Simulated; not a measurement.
# TePtSe monolayer, Janus: from the cell to its phonons, part 3 of 3

Aim: the vibrations of TePtSe monolayer, Janus, their spectra, and whether the structure is stable.

DFT PBEsol, scalar-relativistic, plane waves, PAW.

So far. Step 4 (Relaxing to small forces for the phonons): The largest force component left is 0.19 meV/Å, within the tolerances set. Step 5 (Modes at Γ): Before it was imposed, the acoustic sum rule was missed by 6.2e-5 eV/Å² and the charge sum rule by 0.0013 e. Small misses are needed for a sound result but don't prove that mesh and cutoff are converged. The lowest optical mode is real, 152 cm⁻¹.

### Step 6. Phonons on a q mesh

Stability and thermal properties need the whole zone. Linear response on a 3×3×1 q mesh gives force constants as far as a supercell of that size would, and the tensors from the zone-centre run are typed in so that the long-range dipole term is interpolated apart.

input.yaml reads:

```yaml
crystal:
  lattice:
    - [3.8405922715, 0.0, 0.0]
    - [-1.9202961358, 3.3260504727, 0.0]
    - [0.0, 0.0, 30.0]
  atoms:
    - { symbol: Pt, position: [0.0, 0.0, 0.3336110261] }
    - { symbol: Se, position: [0.3333333333, 0.6666666667, 0.3760500326] }
    - { symbol: Te, position: [0.6666666667, 0.3333333333, 0.2870056079] }
  periodic: [true, true, false]
kpoints:
  mp_grid: { grid: [9, 9, 1] }
hamiltonian:
  xc: pbesol
scf:
  occupations: { method: fixed }
output:
  eigenvalues: true
phonons:
  method: dfpt
  qmesh: [3, 3, 1]
  temperatures: { t_max: 1000, t_step: 50 }
  qpath:
    path:
      - [0.0, 0.0, 0.0]
      - [0.5, 0.0, 0.0]
      - [0.33333333, 0.33333333, 0.0]
      - [0.0, 0.0, 0.0]
    npoints: 10
  isolated: true
  non_analytic_term:
    high_frequency_dielectric_tensor: [[5.1064, 0.0, 0.0], [0.0, 5.1064, 0.0], [0.0, 0.0, 1.1727]]
    born_effective_charges:
      - { species: Pt, tensor: [[1.8012, 0.0, 0.0], [0.0, 1.8012, 0.0], [0.0, 0.0, -0.0441]] }
      - { species: Se, tensor: [[-1.6947, 0.0, 0.0], [0.0, -1.6947, 0.0], [0.0, 0.0, 0.0116]] }
      - { species: Te, tensor: [[-0.1065, 0.0, 0.0], [0.0, -0.1065, 0.0], [0.0, 0.0, 0.0326]] }
    source: "zone-centre run at this cell"
```

Launch:

```sh
$ dft run input.yaml --threads 8 --pin off --max-ram 14336MiB --backend cpu --events-out ev --progress --plain --runs-dir out
```

Numbers of over 12 decimals in the logs are rounded to 6 here.

The log of the run:

```text
Warning: phonons: the dynamical matrix that this run interpolates holds no multipole term above the dipole-dipole one, and a site of this crystal is no centre of inversion, so its interpolated transverse optical and acoustic branches and sound speeds can stay off near Gamma, and the density of states and the thermodynamics with them. What a run solves at a wave vector of phonons.qpoints, Gamma apart, where the deck admits one, is free of this, and under fd what a larger phonons.supercell samples
[...]
Crystal: 3 atoms, lattice volume = 383.220 Å³
Basis set: ecut = 420 eV, 7493 PW (Γ), exchange–correlation on 54×54×432 points (8 copies of the dense FFT grid, shifted against one another)
Bands: 30, of which v1, the nominal top of the filled ones, is band 25 counted from 1 (24 counted from 0)
Symmetry: 6 space group operations
k-points: 12 of 81 (time reversal used)
[...]
SCF iter   1: F=—  HF=-24710.489620 eV  |F-HF|=—  |Δ(HF+E_count)|=         —  Δρ=1.98e-3  dr2=2.44e-2  ethr=1.77e-3  ⟨swp⟩=7.4  Hψ=1729  notcnv=0  defer=36
[...]
SCF iter  13: F=-24710.480870 eV  HF=-24710.480870 eV  |F-HF|=6.55e-11  |Δ(HF+E_count)|=  4.73e-11  Δρ=1.61e-8  dr2=3.42e-12  ethr=1.00e-12  ⟨swp⟩=7.2  Hψ=1799  notcnv=0
SCF 1 converged in 13 iterations: F = -24710.480870 eV  dr2 = 3.42e-12
[...]
DFPT response loops at q = (0, 0, 0) (fractional): preconditioner auto → none (the input reference at scf.mixing.eps_inf says where Resta's filter doesn't serve); β = 0.50; Broyden in place of MSR1
[...]
SCF converged after 13 iterations
Free energy (F): -24710.480870 eV
[...]
Internal energy: -24710.480870 eV  (E = F + TS)
E sigma→0 (E₀):  -24710.480870 eV
Fermi energy:    -5.243146 eV
[...]
--- Band table (eV; the first three rows and the last of 12) ---
  k-point 0: bands = [... 21 lower, -6.9556, -5.8394, -5.2431, -5.2431, -2.4358, -2.4358, -1.3501 (-1.3503°), -0.3730, ... 1 higher]
  k-point 1: bands = [... 21 lower, -7.2187, -5.7507, -5.4359, -5.3097, -3.3214, -2.6473, -0.9471 (-0.9477°), -0.0472, ... 1 higher]
  k-point 2: bands = [... 21 lower, -7.7125, -6.0685, -5.6657, -5.4486, -4.2164, -2.8795, -0.3552 (-0.3555°), -0.2657, ... 1 higher]
  k-point 11: bands = [... 21 lower, -8.2714, -7.5976, -6.7081, -6.5284, -4.2191, -3.4367, -0.1428, 1.6209, ... 1 higher]
  ° read free of the cell's end (the report's vacuum.weakly_bound_levels)
--- Phonons (Γ-DFPT): 6 representative perturbations + reference (Σ response iterations 29) ---
  ASR residual: 5.260e-5 → 0.000e0 eV/Å²; symmetrization residual: 3.707e-5 eV/Å²
  ASR residual per site (eV/Å²): 5.26e-5 3.69e-5 4.12e-5
  Γ frequencies (cm⁻¹): 0.00 0.00 0.00 151.62 151.62 173.51 198.57 198.57 209.46
--- Phonons (arbitrary-q DFPT): 3 irreducible q on the 3×3×1 mesh ---
  q = [0.0000, 0.0000, 0.0000] (star 1, of the zone-centre solve; hermiticity 4.88e-6, symmetrization 1.48e-10): -0.00 0.00 0.00 151.62 151.62 173.51 198.57 198.57 209.46
  q = [0.0000, 0.3333, 0.0000] (star 6, 9 solved perturbations on 45 of 81 k-point pairs; hermiticity 2.75e-6, symmetrization 3.41e-10): 47.03 67.01 103.45 151.58 164.81 179.88 190.34 192.65 201.17
  q = [0.3333, 0.3333, 0.0000] (star 2, 6 solved perturbations in 192 linear systems a pass and spin channel, the states on 45 of 81 k-point pairs; hermiticity 2.58e-6, symmetrization 5.17e-7): 64.68 111.38 117.87 157.17 157.53 179.12 181.26 189.72 194.33
  sum rule: each row above includes the acoustic sum rule's correction from the zone centre's row sums; it moved no ω² by more than (0.36 cm⁻¹)²
  mesh force constants: q→R imaginary residual 0.00e0; ASR residual 5.260e-5 → 0.000e0 eV/Å²; symmetrization residual 7.105e-15 eV/Å²
  interpolated dispersion: 31 rows × 9 modes
  density of states and harmonic sums: on the 21×21×1 q-mesh, interpolated from the force constants of a 3×3×1 supercell (with the dipole–dipole term of supplied tensors)
  largest difference from the sums on the solved wave vectors: F 7.00e-2 eV, S 8.76e-5 and C_V 1.76e-5 eV/K
  zero-point energy: 0.079909 eV/cell   skipped modes (ω ≤ 0): 10, of them read as no rigid motion or as one in doubt: 7 (1.224e-1 modes/cell left out, lowest -10.59 cm⁻¹)   left out of the sums: 1.44e-2 of the cell's modes: C_V's classical limit lies that fraction below 3 k_B per atom; for a crystal, a wire or a layer, F and S can be off by more, and a phonons.interpolated_qmesh denser along its periods is the remedy for the sampling
```

Elapsed: 2.8 min, on 8 threads of Arm Neoverse V1, shared host; peak memory 2.2 GiB; 22 min of CPU time.

Numbers from this step:

```yaml
sum_rule_residual_before_enforcement: 5.26e-5 eV/Å²
lowest_frequency_on_the_path: -10.66 cm⁻¹
highest_frequency_on_the_path_or_at_a_solved_wavevector: 209.5 cm⁻¹
lowest_mode_on_the_q_mesh_acoustic_modes_at_gamma_apart: 47.03 cm⁻¹
```

Frequencies (cm⁻¹) solved at each irreducible wavevector; negative means imaginary. Frequencies by wavevector, by row:

```
q in reciprocal lattice units  star  mode 1  mode 2  mode 3  mode 4  mode 5  mode 6  mode 7  mode 8  mode 9
                        0 0 0     1       0       0       0   151.6   151.6   173.5   198.6   198.6   209.5
                   0 0.3333 0     6      47      67   103.5   151.6   164.8   179.9   190.3   192.7   201.2
              0.3333 0.3333 0     2    64.7   111.4   117.9   157.2   157.5   179.1   181.3   189.7   194.3
```

Interpolated from a 3×3×1 q mesh, with the LO-TO term (at Γ the limit along the path; where Γ stands inside the path, tables give the limit on arrival). Phonon branches along the path, in cm⁻¹:

```
  point  branch 1  branch 2  branch 3  branch 4  branch 5  branch 6  branch 7  branch 8  branch 9
      Γ         0         0         0       152       152       174       199       199       210
halfway        26        50        82       154       166       178       193       196       203
      M        72        86       125       144       156       174       188       194       202
halfway        65        99       122       154       155       175       186       192       198
      K        65       111       118       157       158       179       181       190       194
halfway        28        65        89       159       165       177       191       195       201
      Γ         0         0         0       152       152       174       199       199       210
```

The phonon branches as a text plot (rows in cm⁻¹):

```
    205 |*************************                  *************
    196 |********************************************************
    187 |             ******************************
    177 |********************************************************
    168 |       ********                            *****
    159 |   ****        *************************************
    150 |*****************     *****                       ******
    141 |                 *****
    132 |
    122 |                 *****************
    113 |               **            ************
    104 |             **            **       **   **
     95 |           **          ****           ***
     86 |         **      ******                    **
     76 |               **  **                    **  ***
     67 |       **    **  **  ***************       **
     58 |           **  **                   **          **
     49 |     **  **  **                       ***    ***
     40 |   **  **  **                            **     ****
     31 |     **                                    **
     21 | ****    **                                       *****
     12 | **    **                                    ***    ***
      3 |*                                                      *
     -6 | ******                                         *******
         Γ                   M           K                      Γ
```

The phonon density of states has structure finer than the step of the table below, so its rows give means over 5 cm⁻¹, whole bins alone (the curve runs from -11 to 209 cm⁻¹). Peaks (cm⁻¹: height): 63.0: 0.0642, 155.0: 0.200, 177.0: 0.252, 193.0: 0.279, 201.0: 0.195.

Tetrahedra on a 21×21×1 mesh, mean over bins of 2 cm-1. Interpolated from a 3×3×1 q mesh. Table of phonon density of states by wavenumber; means over each step:

```
wavenumber (cm⁻¹)  phonon density of states (1/cm⁻¹/cell)
               -5                                 0.00712
                0                                 0.00350
                5                                 0.00422
               10                                 0.00609
               15                                 0.00936
               20                                  0.0120
               25                                  0.0141
               30                                  0.0160
               35                                  0.0181
               40                                  0.0202
               45                                  0.0226
               50                                  0.0256
               55                                  0.0299
               60                                  0.0416
               65                                  0.0443
               70                                  0.0282
               75                                  0.0191
               80                                  0.0221
               85                                  0.0300
               90                                  0.0259
               95                                  0.0238
              100                                  0.0237
              105                                  0.0254
              110                                  0.0276
              115                                  0.0322
              120                                  0.0385
              125                                  0.0145
              130                                       0
              135                                       0
              140                                       0
              145                                  0.0157
              150                                  0.0459
              155                                   0.153
              160                                   0.107
              165                                  0.0763
              170                                 0.00430
              175                                   0.127
              180                                  0.0747
              185                                  0.0526
              190                                   0.171
              195                                   0.168
              200                                   0.147
              205                                  0.0453
```

The partial phonon density of states has structure finer than the step of the table below, so its rows give means over 5 cm⁻¹, whole bins alone (the curve runs from -21.5 to 226 cm⁻¹). Peaks (cm⁻¹: height): Pt 68.7: 0.0221, 157.3: 0.0153, 176.0: 0.0223, 193.1: 0.105; Se 155.8: 0.0882, 177.5: 0.0585, 199.3: 0.0674; Te 68.7: 0.0170, 118.4: 0.0261, 155.8: 0.0524, 176.0: 0.0740, 191.5: 0.0444.

Phonopy on the run's constants, 17x17x1 mesh, Gaussian sigma 2.0 cm-1. Interpolated from a 3×3×1 q mesh. Partial phonon density of states against wavenumber; means over each step; values in 1/cm⁻¹/cell:

```
wavenumber (cm⁻¹)       Pt       Se       Te
              -15  0.00184   8.1e-4  0.00126
              -10  0.00687  0.00302  0.00470
               -5  0.00286  0.00126  0.00197
                0  0.00105   4.4e-4   7.0e-4
                5  0.00104   4.6e-4   7.3e-4
               10  0.00400  0.00175  0.00280
               15  0.00325  0.00143  0.00229
               20  0.00724  0.00312  0.00509
               25  0.00531  0.00231  0.00378
               30  0.00723  0.00316  0.00524
               35  0.00916  0.00394  0.00665
               40  0.00864  0.00369  0.00638
               45   0.0110  0.00465  0.00813
               50   0.0103  0.00427  0.00770
               55   0.0159  0.00643   0.0119
               60   0.0181  0.00691   0.0131
               65   0.0192  0.00690   0.0137
               70   0.0173  0.00642   0.0133
               75  0.00591  0.00209  0.00481
               80   0.0122  0.00433   0.0107
               85   0.0129  0.00413   0.0115
               90   0.0104  0.00317  0.00972
               95   0.0112  0.00379   0.0116
              100  0.00867  0.00278  0.00994
              105  0.01000  0.00314   0.0133
              110  0.00887  0.00268   0.0154
              115  0.00976  0.00228   0.0200
              120  0.00996  0.00152   0.0243
              125  0.00413   4.5e-4   0.0127
              130   2.4e-4   2.0e-5   8.0e-4
              135        0   4.4e-6   1.6e-6
              140   6.1e-5   9.8e-4   6.0e-4
              145   6.9e-4  0.00978  0.00622
              150  0.00296   0.0302   0.0214
              155   0.0123   0.0781   0.0484
              160   0.0122   0.0608   0.0385
              165  0.00697   0.0313   0.0301
              170  0.00231  0.00706  0.00987
              175   0.0162   0.0408   0.0551
              180   0.0131   0.0318   0.0364
              185   0.0275   0.0165   0.0150
              190   0.0849   0.0433   0.0376
              195   0.0869   0.0603   0.0316
              200   0.0541   0.0626   0.0119
              205   0.0201   0.0279  0.00233
              210  0.00503  0.00683   4.8e-4
              215   2.1e-4   2.7e-4   1.9e-5
              220        0        0        0
```

Symmetry leaves 3 wavevectors to solve. The lowest mode among them, the acoustic zeros apart, lies at q = (0, 0.333, 0) and is real, 47.0 cm⁻¹. Between them the interpolated path dips to 11i cm⁻¹.

### Step 7. Another isotope, element Se, natural mass 78.971 amu

An isotope changes the mass and not the force constants, so no new electronic calculation is needed; the shifts show which modes move this element.

The same force constants with the mass of Se changed from 78.971 to 81.917 u (phonopy, no LO-TO term). Both lists are sorted by frequency; levels can cross, so a row need not hold one and the same mode. Modes under 3 cm⁻¹ are left out. Isotope shifts, by row:

```
              q  rank  natural mass (cm⁻¹)  changed mass (cm⁻¹)
          0 0 0     4                151.6                150.3
          0 0 0     5                151.6                150.3
          0 0 0     6                173.5                172.6
          0 0 0     7                198.6                197.4
          0 0 0     8                198.6                197.4
          0 0 0     9                209.5                207.5
     0 0.3333 0     1                47.03                46.86
     0 0.3333 0     2                67.01                66.79
     0 0.3333 0     3                103.5                103.1
     0 0.3333 0     4                151.6                150.1
     0 0.3333 0     5                164.8                163.5
     0 0.3333 0     6                179.9                178.3
     0 0.3333 0     7                190.3                189.6
     0 0.3333 0     8                192.7                191.7
     0 0.3333 0     9                201.2                199.2
0.3333 0.3333 0     1                64.68                64.47
0.3333 0.3333 0     2                111.4                111.3
0.3333 0.3333 0     3                117.9                117.8
0.3333 0.3333 0     4                157.2                154.9
0.3333 0.3333 0     5                157.5                155.9
0.3333 0.3333 0     6                179.1                177.8
0.3333 0.3333 0     7                181.3                  180
0.3333 0.3333 0     8                189.7                189.2
0.3333 0.3333 0     9                194.3                192.8
```

A mode of this element alone would shift by -1.81 %. The highest zone-centre frequency without the field goes from 209.5 to 207.5 cm⁻¹ (-1.0 %). The product of the frequency ratios over all optical modes at Γ is 0.957; the product rule, (m/m′)^(3k/2) (M′/M)^(3/2) with k = 1 such atoms and M the mass of the cell, gives 0.957.

### Step 8. Isotope substitution, element Te, natural mass 127.6 amu

The same for Te, from 127.60 to 129.91 u.

A mode of this element alone would shift by -0.89 %. The highest zone-centre frequency without the field goes from 209.5 to 209.4 cm⁻¹ (-0.0 %). The product of the frequency ratios over all optical modes at Γ is 0.982; the product rule, (m/m′)^(3k/2) (M′/M)^(3/2) with k = 1 such atoms and M the mass of the cell, gives 0.982.

### Step 9. Summary of results

```json
{
 "space group after relaxation (within 0.01 Å)": "P3m1",
 "area per atom": "4.26 Å²",
 "gap on the k-mesh": "1.02 eV",
 "highest optical mode at the zone centre (no LO-TO term)": "209 cm⁻¹",
 "lowest optical zone-centre mode": "152 cm⁻¹",
 "largest Born charge (third of the trace)": "1.19 e",
 "lowest mode on the q mesh (acoustic modes at Γ apart)": "47.0 cm⁻¹",
 "highest frequency on the path or at a solved wavevector": "210 cm⁻¹",
 "imaginary modes on the 3×3×1 q mesh": "none"
}
```

What this shows: No mode is imaginary at the 3 irreducible wavevectors solved, but between them the interpolated path dips to 10.7i cm⁻¹, so stability is not settled. Without the field, the optical modes at Γ span 152 to 209 cm⁻¹. The strongest infrared line is at 199 cm⁻¹. Averaged over orientations, the strongest Raman line at 532 nm and 300 K is at 152 cm⁻¹. The tensors are the static, non-resonant ones, while 532 nm light (2.33 eV) lies above the computed gap. In a sheet or slab the interpolated bending branch near Γ is rough, since the rotational sum rule isn't imposed. Dielectric tensors refer to the cell with its vacuum. The program warns that the interpolation holds no quadrupole term, so branches close to Γ can be off in this crystal. Spin-orbit coupling is left out, which can matter for the heavy elements here. The starting cell was built on a prototype and not taken from a measurement. These are harmonic frequencies at zero temperature: anharmonic shifts, linewidths and thermal expansion are left out.

[Logs are printed without paths, hosts, clocks, repeated set-up lines and the standing remarks that a program may print on its own settings, such as how far it seeks lower states.]

[Hosts, paths, dates, database ids (printed as entryN), source tags and the programs' standing remarks are cut or masked in the printed files.]
